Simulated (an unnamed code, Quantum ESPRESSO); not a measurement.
# Si (P6_3/mmc): from the cell to the phonon bands, part 2 of 5

How does Si (P6_3/mmc) vibrate, and is this structure a minimum?

Quantum ESPRESSO 7.5; DFT LDA, scalar-relativistic, plane waves, PseudoDojo norm-conserving pseudopotentials.

So far. Step 2 (A first look): A gap of 0.52 eV opens on this mesh, so the crystal is taken as an insulator; the start stands at -0.98 GPa. Step 4 (Ground state): The cell stands at -0.024 GPa, close enough for phonons. The relaxed cell has a = 3.805, c = 12.501 Å (conventional setting).

This is not the structure that Si takes at ambient pressure and room temperature (diamond type); it is a model or a phase of other conditions.

**5. Phonons on a q mesh**

Linear response treats each wavevector in the unit cell, with no supercell; the 3×3×1 mesh fixes the range of the force constants to be had.

ph.in reads:

```
phonons
 &inputph
    prefix='x',
    outdir='./tmp',
    fildyn='x.dyn',
    tr2_ph=1.0d-18,
    epsil=.true.,
    ldisp=.true.,
    nq1=3,
    nq2=3,
    nq3=1,
 /
```

On the command line:

```
OMP_NUM_THREADS=1 mpirun -n 4 ph.x -nk 4 -in ph.in > ph.out
```

Numbers of over 12 decimals in the logs are rounded to 6 here.

Output:

```text
[banners, grids, parts of the stress and lines that vanish by symmetry left out]
[banner, memory and clock lines left out]
Program PHONON v.7.5

[...]
Exchange-correlation= PW
                           (   1   4   0   0   0   0   0)
[...]
(   3 q-points):
[...]
kinetic-energy cut-off    =      32.0000  Ry
     charge density cut-off    =     128.0000  Ry
     convergence threshold     =      1.0E-18
[...]
Exchange-correlation= PW
                           (   1   4   0   0   0   0   0)
[...]
q = (   0.0000000   0.0000000   0.0000000 )
     25 Sym.Ops. (with q -> -q+G )
     G cutoff =  167.6208  (  25843 G-vectors)     FFT grid: ( 25, 25, 90)
     number of k points=    36
[...]
Mode symmetry, D_6h(6/mmm) point group:
[...]
Dielectric constant
[...]
End of electric fields calculation
          Dielectric constant in cartesian axis
          (      13.848758944      -0.000000002      -0.000000000 )
          (      -0.000000002      13.848758937      -0.000000000 )
          (       0.000000000      -0.000000000      14.012902622 )
          Effective charges (d Force / dE) in cartesian axis without acoustic sum rule applied (asr)
           atom    1  Si    Mean Z*:       -0.00673
      Ex  (       -0.01253        0.00000        0.00000 )
      Ey  (        0.00000       -0.01253       -0.00000 )
      Ez  (        0.00000       -0.00000        0.00488 )
           atom    2  Si    Mean Z*:       -0.00673
      Ex  (       -0.01253        0.00000        0.00000 )
      Ey  (        0.00000       -0.01253       -0.00000 )
      Ez  (        0.00000        0.00000        0.00488 )
           atom    3  Si    Mean Z*:       -0.00673
      Ex  (       -0.01253        0.00000       -0.00000 )
      Ey  (        0.00000       -0.01253        0.00000 )
      Ez  (       -0.00000       -0.00000        0.00488 )
           atom    4  Si    Mean Z*:       -0.00673
      Ex  (       -0.01253        0.00000        0.00000 )
      Ey  (        0.00000       -0.01253       -0.00000 )
      Ez  (       -0.00000        0.00000        0.00488 )
           atom    5  Si    Mean Z*:       -0.05066
      Ex  (       -0.07370        0.00000        0.00000 )
      Ey  (        0.00000       -0.07370        0.00000 )
      Ez  (       -0.00000       -0.00000       -0.00458 )
           atom    6  Si    Mean Z*:       -0.05066
      Ex  (       -0.07370        0.00000        0.00000 )
      Ey  (        0.00000       -0.07370       -0.00000 )
      Ez  (       -0.00000       -0.00000       -0.00458 )
           atom    7  Si    Mean Z*:       -0.05066
      Ex  (       -0.07370        0.00000        0.00000 )
      Ey  (        0.00000       -0.07370        0.00000 )
      Ez  (        0.00000        0.00000       -0.00458 )
           atom    8  Si    Mean Z*:       -0.05066
      Ex  (       -0.07370        0.00000       -0.00000 )
      Ey  (        0.00000       -0.07370        0.00000 )
      Ez  (       -0.00000        0.00000       -0.00458 )
          Effective charges Sum: Mean:       -0.22954
[...]
Effective charges (d Force / dE) in cartesian axis with asr applied:
           atom    1  Si    Mean Z*:        0.02196
[...]
atom    2  Si    Mean Z*:        0.02196
[...]
atom    3  Si    Mean Z*:        0.02196
[...]
atom    4  Si    Mean Z*:        0.02196
[...]
atom    5  Si    Mean Z*:       -0.02196
[...]
atom    6  Si    Mean Z*:       -0.02196
[...]
Representation #   1 mode #   1
[...]
End of self-consistent calculation
     Convergence has been achieved
     Representation #   2 mode #   2
[...]
End of self-consistent calculation
     Convergence has been achieved
     Representation #   3 mode #   3
[...]
End of self-consistent calculation
     Convergence has been achieved
     Representation #   4 mode #   4
[...]
End of self-consistent calculation
     Convergence has been achieved
     Representation #   5 modes #   5   6
[...]
Convergence has been achieved
     Representation #   6 modes #   7   8
[...]
Convergence has been achieved
     Representation #   7 modes #   9  10
[...]
Convergence has been achieved
     Representation #   8 modes #  11  12
[...]
Convergence has been achieved
[...]
Convergence has been achieved
[...]
Convergence has been achieved
[...]
Convergence has been achieved
[...]
Convergence has been achieved
[...]
Convergence has been achieved
[...]
Convergence has been achieved
[...]
Dielectric constant in cartesian axis
          (      13.848758944      -0.000000002      -0.000000000 )
          (      -0.000000002      13.848758937      -0.000000000 )
          (       0.000000000      -0.000000000      14.012902622 )
          Effective charges (d Force / dE) in cartesian axis without acoustic sum rule applied (asr)
[...]
Ex  (       -0.01253        0.00000        0.00000 )
      Ey  (        0.00000       -0.01253       -0.00000 )
      Ez  (        0.00000       -0.00000        0.00488 )
[...]
Ex  (       -0.01253        0.00000        0.00000 )
      Ey  (        0.00000       -0.01253       -0.00000 )
      Ez  (        0.00000        0.00000        0.00488 )
[...]
Ex  (       -0.01253        0.00000       -0.00000 )
      Ey  (        0.00000       -0.01253        0.00000 )
      Ez  (       -0.00000       -0.00000        0.00488 )
[...]
Ex  (       -0.01253        0.00000        0.00000 )
      Ey  (        0.00000       -0.01253       -0.00000 )
      Ez  (       -0.00000        0.00000        0.00488 )
[...]
Ex  (       -0.07370        0.00000        0.00000 )
      Ey  (        0.00000       -0.07370        0.00000 )
      Ez  (       -0.00000       -0.00000       -0.00458 )
[...]
Ex  (       -0.07370        0.00000        0.00000 )
      Ey  (        0.00000       -0.07370       -0.00000 )
      Ez  (       -0.00000       -0.00000       -0.00458 )
[...]
Ex  (       -0.07370        0.00000        0.00000 )
      Ey  (        0.00000       -0.07370        0.00000 )
      Ez  (        0.00000        0.00000       -0.00458 )
[...]
Ex  (       -0.07370        0.00000       -0.00000 )
      Ey  (        0.00000       -0.07370        0.00000 )
      Ez  (       -0.00000        0.00000       -0.00458 )
          Effective charges Sum: Mean:       -0.22954
[...]
Effective charges (d Force / dE) in cartesian axis with asr applied:
           atom    1  Si    Mean Z*:        0.02196
[...]
atom    2  Si    Mean Z*:        0.02196
[...]
atom    3  Si    Mean Z*:        0.02196
[...]
atom    4  Si    Mean Z*:        0.02196
[...]
atom    5  Si    Mean Z*:       -0.02196
[...]
atom    6  Si    Mean Z*:       -0.02196
[...]
atom    7  Si    Mean Z*:       -0.02196
[...]
atom    8  Si    Mean Z*:       -0.02196
[...]
Effective charges (d P / du) in cartesian axis
[...]
q = (    0.000000000   0.000000000   0.000000000 )
[...]
freq (    1) =      -0.020963 [THz] =      -0.699234 [cm-1]
     freq (    2) =      -0.020963 [THz] =      -0.699234 [cm-1]
     freq (    3) =      -0.008094 [THz] =      -0.269973 [cm-1]
     freq (    4) =       2.567729 [THz] =      85.650214 [cm-1]
     freq (    5) =       2.567729 [THz] =      85.650214 [cm-1]
     freq (    6) =       2.800339 [THz] =      93.409238 [cm-1]
     freq (    7) =       2.800339 [THz] =      93.409238 [cm-1]
     freq (    8) =       3.001806 [THz] =     100.129458 [cm-1]
     freq (    9) =       3.001806 [THz] =     100.129458 [cm-1]
     freq (   10) =       6.907393 [THz] =     230.405845 [cm-1]
     freq (   11) =       7.041941 [THz] =     234.893882 [cm-1]
     freq (   12) =      11.145539 [THz] =     371.775170 [cm-1]
     freq (   13) =      12.425882 [THz] =     414.482817 [cm-1]
     freq (   14) =      14.297285 [THz] =     476.906105 [cm-1]
[...]
Mode symmetry, D_6h(6/mmm) point group:
     freq (   1-   2) =         -0.7  [cm-1]   --> E_1u            I
     freq (   3-   3) =         -0.3  [cm-1]   --> A_2u            I
     freq (   4-   5) =         85.7  [cm-1]   --> E_2u
     freq (   6-   7) =         93.4  [cm-1]   --> E_2g            R
     freq (   8-   9) =        100.1  [cm-1]   --> E_1g            R
     freq (  10-  10) =        230.4  [cm-1]   --> B_1g
     freq (  11-  11) =        234.9  [cm-1]   --> B_2u
     freq (  12-  12) =        371.8  [cm-1]   --> A_2u            I
     freq (  13-  13) =        414.5  [cm-1]   --> A_1g            R
     freq (  14-  14) =        476.9  [cm-1]   --> B_2u
     freq (  15-  15) =        487.1  [cm-1]   --> B_1g
     freq (  16-  17) =        493.4  [cm-1]   --> E_1u            I
     freq (  18-  19) =        497.3  [cm-1]   --> E_2u
     freq (  20-  21) =        497.4  [cm-1]   --> E_2g            R
     freq (  22-  22) =        510.6  [cm-1]   --> A_1g            R
     freq (  23-  24) =        510.6  [cm-1]   --> E_1g            R
[...]
Mode symmetry, C_2v (mm2)  point group:
[...]
Convergence has been achieved
[...]
Convergence has been achieved
[...]
q = (    0.000000000   0.384900179   0.000000000 )
[...]
freq (   23) =      14.659090 [THz] =     488.974611 [cm-1]
     freq (   24) =      14.833426 [THz] =     494.789818 [cm-1]
[...]
Mode symmetry, C_2v (mm2)  point group:
     freq (   1-   1) =        100.6  [cm-1]   --> B_1  D_3  S_3
     freq (   2-   2) =        123.3  [cm-1]   --> B_2  D_4  S_4
     freq (   3-   3) =        126.3  [cm-1]   --> A_2  D_2  S_2
     freq (   4-   4) =        132.1  [cm-1]   --> A_2  D_2  S_2
     freq (   5-   5) =        132.2  [cm-1]   --> B_1  D_3  S_3
     freq (   6-   6) =        149.1  [cm-1]   --> A_1  D_1  S_1
     freq (   7-   7) =        156.5  [cm-1]   --> B_2  D_4  S_4
     freq (   8-   8) =        210.5  [cm-1]   --> B_2  D_4  S_4
     freq (   9-   9) =        252.5  [cm-1]   --> A_1  D_1  S_1
     freq (  10-  10) =        307.7  [cm-1]   --> B_2  D_4  S_4
     freq (  11-  11) =        311.6  [cm-1]   --> A_1  D_1  S_1
     freq (  12-  12) =        351.5  [cm-1]   --> B_2  D_4  S_4
     freq (  13-  13) =        375.4  [cm-1]   --> A_1  D_1  S_1
     freq (  14-  14) =        442.5  [cm-1]   --> A_1  D_1  S_1
     freq (  15-  15) =        443.3  [cm-1]   --> B_2  D_4  S_4
     freq (  16-  16) =        466.0  [cm-1]   --> B_1  D_3  S_3
     freq (  17-  17) =        467.1  [cm-1]   --> B_2  D_4  S_4
     freq (  18-  18) =        468.4  [cm-1]   --> A_1  D_1  S_1
     freq (  19-  19) =        471.2  [cm-1]   --> A_2  D_2  S_2
     freq (  20-  20) =        472.0  [cm-1]   --> B_1  D_3  S_3
     freq (  21-  21) =        481.6  [cm-1]   --> A_1  D_1  S_1
     freq (  22-  22) =        482.7  [cm-1]   --> B_2  D_4  S_4
     freq (  23-  23) =        489.0  [cm-1]   --> A_2  D_2  S_2
     freq (  24-  24) =        494.8  [cm-1]   --> A_1  D_1  S_1
[...]
Mode symmetry, D_3h (-62m) point group:
[...]
Convergence has been achieved
[...]
Convergence has been achieved
[...]
Convergence has been achieved
[...]
Convergence has been achieved
[...]
Representation #  11 mode #  15
[...]
Representation #  12 mode #  16
[...]
Representation #  15 modes #  21  22
[...]
End of self-consistent calculation
     Convergence has been achieved
     Representation #  16 modes #  23  24
[...]
End of self-consistent calculation
     Convergence has been achieved
[...]
q = (    0.333333333   0.577350269   0.000000000 )
[...]
freq (    1) =       3.929207 [THz] =     131.064253 [cm-1]
     freq (    2) =       4.716279 [THz] =     157.318148 [cm-1]
     freq (    3) =       4.716279 [THz] =     157.318148 [cm-1]
     freq (    4) =       5.674758 [THz] =     189.289559 [cm-1]
[...]
freq (   23) =      14.461348 [THz] =     482.378658 [cm-1]
     freq (   24) =      14.461348 [THz] =     482.378658 [cm-1]
[...]
Mode symmetry, D_3h (-62m) point group:
     freq (   1-   1) =        131.1  [cm-1]   --> A'_2
     freq (   2-   3) =        157.3  [cm-1]   --> E''
     freq (   4-   4) =        189.3  [cm-1]   --> A''2
     freq (   5-   6) =        197.4  [cm-1]   --> E'
     freq (   7-   8) =        211.2  [cm-1]   --> E''
     freq (   9-   9) =        306.5  [cm-1]   --> A'_1
     freq (  10-  11) =        329.4  [cm-1]   --> E'
     freq (  12-  12) =        361.0  [cm-1]   --> A''1
     freq (  13-  14) =        379.1  [cm-1]   --> E''
     freq (  15-  15) =        382.5  [cm-1]   --> A''2
     freq (  16-  16) =        382.7  [cm-1]   --> A'_2
     freq (  17-  18) =        458.7  [cm-1]   --> E'
     freq (  19-  19) =        470.8  [cm-1]   --> A''1
     freq (  20-  21) =        471.9  [cm-1]   --> E'
     freq (  22-  22) =        474.6  [cm-1]   --> A'_1
     freq (  23-  24) =        482.4  [cm-1]   --> E''
```

Hardware: 4 MPI ranks of Arm Neoverse V2, shared host.

Numbers from this step:

| Item | Value |
| --- | --- |
| miss of the charge sum rule | 0.3449 e |
| largest acoustic frequency at the zone centre before the sum rule | -0.7 cm⁻¹ |
| highest optical zone-centre mode (no LO-TO term) | 510.6 cm⁻¹ |
| lowest optical zone-centre mode | 85.65 cm⁻¹ |
| mean high-frequency dielectric constant | 13.90 |
| lowest mode on the q mesh (acoustic ones at the zone centre apart) | 85.65 cm⁻¹ |

Frequencies (cm⁻¹) at each irreducible wavevector; negative means imaginary. Frequencies by wavevector:

```tsv
q (fractions)	star	mode 1	mode 2	mode 3	mode 4	mode 22	mode 23	mode 24
0 0 0	1	-0.7	-0.7	-0.27	85.65	510.6	510.6	510.6
0 0.3333 0	6	100.6	123.3	126.2	132.1	482.8	489	494.8
0.3333 0.3333 0	2	131.1	157.3	157.3	189.3	474.6	482.4	482.4
```

Born charge (rows field, columns displacement), before the sum rule (e), principal values of the symmetric part by kind of site:

```tsv
atom	atoms with these values	low	middle	high	mean
Si1	4	-0.0125	-0.0125	0.0049	-0.0067
Si5	4	-0.0737	-0.0737	-0.0046	-0.0507
```

In full for Si5:

```
-0.0737  0.0000  0.0000
 0.0000 -0.0737  0.0000
 0.0000  0.0000 -0.0046
```

High-frequency dielectric tensor:

```
13.85  0.00  0.00
 0.00 13.85  0.00
 0.00  0.00 14.01
```

The acoustic modes at Γ come out as far as 0.7 cm⁻¹ from zero, where they should vanish, a small numerical error; the Born charges miss their sum rule by 0.34 e, too much: mesh or cutoff is short for the field response.

**6. Force constants in real space**

The dynamical matrices of the mesh are Fourier-transformed to force constants in real space, after the long-range dipole part is taken out.

q2r.in reads:

```
 &input
    fildyn='x.dyn',
    zasr='crystal',
    flfrc='x.fc',
 /
```

On the command line:

```
q2r.x < q2r.in > q2r.out
```

Output:

```text
[banners, grids, parts of the stress and lines that vanish by symmetry left out]
[banner, memory and clock lines left out]
Program Q2R v.7.5

  reading grid info from file x.dyn0

  reading force constants from file x.dyn1
 macroscopic fields = T
  13.84876  -0.00000   0.00000
  -0.00000  13.84876  -0.00000
[...]
na=            1
[...]
na=            2
[...]
na=            7
[...]
na=            8
[...]
0.00000  -0.07370   0.00000
  -0.00000   0.00000  -0.00458
  Norm of the difference between old and new effective charges:    0.172459
  alpha Ewald:    1.309538
  nqs=            1
 q=   0.00000000  0.00000000  0.00000000
  reading force constants from file x.dyn2
  alpha Ewald:    1.309538
  nqs=            6
 q=   0.00000000  0.38490018  0.00000000
[...]
reading force constants from file x.dyn3
  alpha Ewald:    1.309538
  nqs=            2
 q=   0.33333333  0.57735027  0.00000000
 q=  -0.33333333 -0.57735027  0.00000000

      q-space grid ok, #points =    9

      fft-check success (sum of imaginary terms < 10^-12)
```

Hardware: 1 thread.

**7. Dispersion**

From the force constants any wavevector is cheap; points of the mesh come back as solved, but for the sum rule and, in polar crystals, the LO-TO term at Γ; the rest is interpolation.

matdyn.in reads:

```
 &input
    asr='crystal',
    flfrc='x.fc',
    flfrq='x.freq',
    flvec='x.modes',
    q_in_band_form=.true.,
    q_in_cryst_coord=.true.,
 /
12
  0.0000000   0.0000000   0.0000000  12  ! GAMMA
  0.5000000   0.0000000   0.0000000  12  ! M
  0.3333333   0.3333333   0.0000000  12  ! K
  0.0000000   0.0000000   0.0000000  12  ! GAMMA
  0.0000000   0.0000000   0.5000000  12  ! A
  0.5000000   0.0000000   0.5000000  12  ! L
  0.3333333   0.3333333   0.5000000  12  ! H
  0.0000000   0.0000000   0.5000000   1  ! A
  0.5000000   0.0000000   0.5000000  12  ! L
  0.5000000   0.0000000   0.0000000   1  ! M
  0.3333333   0.3333333   0.5000000  12  ! H
  0.3333333   0.3333333   0.0000000   1  ! K
```

On the command line:

```
matdyn.x -in matdyn.in > matdyn.out
```

Output:

```text
[banner, memory and clock lines left out]
Program MATDYN v.7.5

 mass for atomic type   1 not given; uses mass from file x.fc
 Norm of the difference between old and new effective charges:    5.06e-18

 Norm of the difference between old and new force-constants:   6.79369e-07
```

This step gave:

* lowest frequency on the path: 0 cm⁻¹

Matdyn.x, sum rule crystal. The phonon branches at the labelled points (cm⁻¹):

```tsv
point	branch 1	branch 2	branch 3	branch 4	branch 21	branch 22	branch 23	branch 24
Γ	0	0	0	86	497	511	511	511
halfway	94	109	122	130	488	489	495	499
M	96	113	122	123	472	478	484	490
halfway	129	132	148	157	473	475	483	485
K	131	157	157	189	472	475	482	482
halfway	123	125	144	144	481	482	493	493
Γ	0	0	0	86	497	511	511	511
halfway	28	28	62	74	501	509	509	509
A	53	53	53	53	506	506	506	506
halfway	107	107	120	120	490	490	494	494
L	106	106	127	127	477	477	486	486
halfway	136	136	158	158	478	478	482	482
H	152	152	157	157	473	473	483	483
halfway	120	120	134	134	486	486	490	490
A	53	53	53	53	506	506	506	506
jump to L	106	106	127	127	477	477	486	486
halfway	99	115	122	127	471	481	482	489
M	96	113	122	123	472	478	484	490
jump to H	152	152	157	157	473	473	483	483
halfway	138	154	154	179	472	474	483	483
K	131	157	157	189	472	475	482	482
```

All branches are real along the path.

**8. Density of states**

Sums over the zone need many more wavevectors than were solved, so the interpolation is sampled on a dense mesh.

matdyn.in reads:

```
 &input
    asr='crystal',
    flfrc='x.fc',
    dos=.true.,
    fldos='x.dos',
    nk1=14,
    nk2=14,
    nk3=4,
    deltaE=1.0,
 /
```

On the command line:

```
matdyn.x -in matdyn.in > matdyn.out
```

Output:

```text
[banner, memory and clock lines left out]
Program MATDYN v.7.5

 mass for atomic type   1 not given; uses mass from file x.fc
 Norm of the difference between old and new effective charges:    5.06e-18

 Norm of the difference between old and new force-constants:   6.79369e-07
```

Read from the output:

```yaml
share_of_modes_beyond_3i_cm_minus1_on_the_dense_interpolated_mesh: 0
zero_point_energy_per_atom: 61.25 meV
heat_capacity_at_300_k: 19.88 J/(mol atoms K)
vibrational_entropy_at_300_k: 19.68 J/(mol atoms K)
```

The phonon density of states has structure finer than the step of the table below, so its rows give means over 10 cm⁻¹, whole bins alone (the curve runs from 0 to 510 cm⁻¹). Peaks (cm⁻¹: height): 132.0: 0.145, 324.0: 0.0541, 471.0: 0.257, 483.0: 0.290.

Tetrahedra. Phonon density of states against wavenumber; means over each step:

wavenumber (cm⁻¹), phonon density of states (1/cm⁻¹/cell) and a bar:
```
       10      0.000 
       20      0.000 
       30      0.001 
       40      0.002 
       50      0.003 
       60      0.004 #
       70      0.007 #
       80      0.010 #
       90      0.014 ##
      100      0.028 ###
      110      0.053 ######
      120      0.079 #########
      130      0.127 ###############
      140      0.115 #############
      150      0.080 #########
      160      0.074 #########
      170      0.068 ########
      180      0.059 #######
      190      0.056 #######
      200      0.045 #####
      210      0.012 #
      220      0.007 #
      230      0.008 #
      240      0.009 #
      250      0.010 #
      260      0.012 #
      270      0.015 ##
      280      0.017 ##
      290      0.021 ##
      300      0.025 ###
      310      0.032 ####
      320      0.040 #####
      330      0.045 #####
      340      0.041 #####
      350      0.046 #####
      360      0.027 ###
      370      0.020 ##
      380      0.033 ####
      390      0.038 ####
      400      0.046 #####
      410      0.043 #####
      420      0.043 #####
      430      0.036 ####
      440      0.031 ####
      450      0.029 ###
      460      0.128 ###############
      470      0.222 ##########################
      480      0.256 ##############################
      490      0.205 ########################
      500      0.069 ########
```

Harmonic thermodynamic functions per atom, summed over the density of states scaled to three modes an atom; melting is ignored. Thermodynamic functions:

```tsv
T (K)	F_vib (meV/atom)	S (J/mol-atom/K)	C_V (J/mol-atom/K)
0	61.25	0	0
50	61.14	0.92	2.63
100	59.82	4.347	7.725
200	51.15	12.4	15.78
300	34.41	19.68	19.88
400	10.8	25.7	21.84
500	-18.5	30.7	22.87
600	-52.57	34.92	23.47
700	-90.7	38.57	23.85
800	-132.4	41.77	24.1
900	-177.2	44.62	24.27
1000	-224.8	47.19	24.39
```

At 300 K the heat capacity has reached 80 % of the Dulong-Petit value.

(Continued in part 3 of 5.)

[Host names and launcher messages were left out of these logs when they were recorded.]

[Logs are printed without paths, hosts, clocks, repeated set-up lines and the standing remarks that a program may print on its own settings, such as how far it seeks lower states.]

[Hosts, paths, dates, database ids (printed as entryN), source tags and the programs' standing remarks are cut or masked in the printed files.]
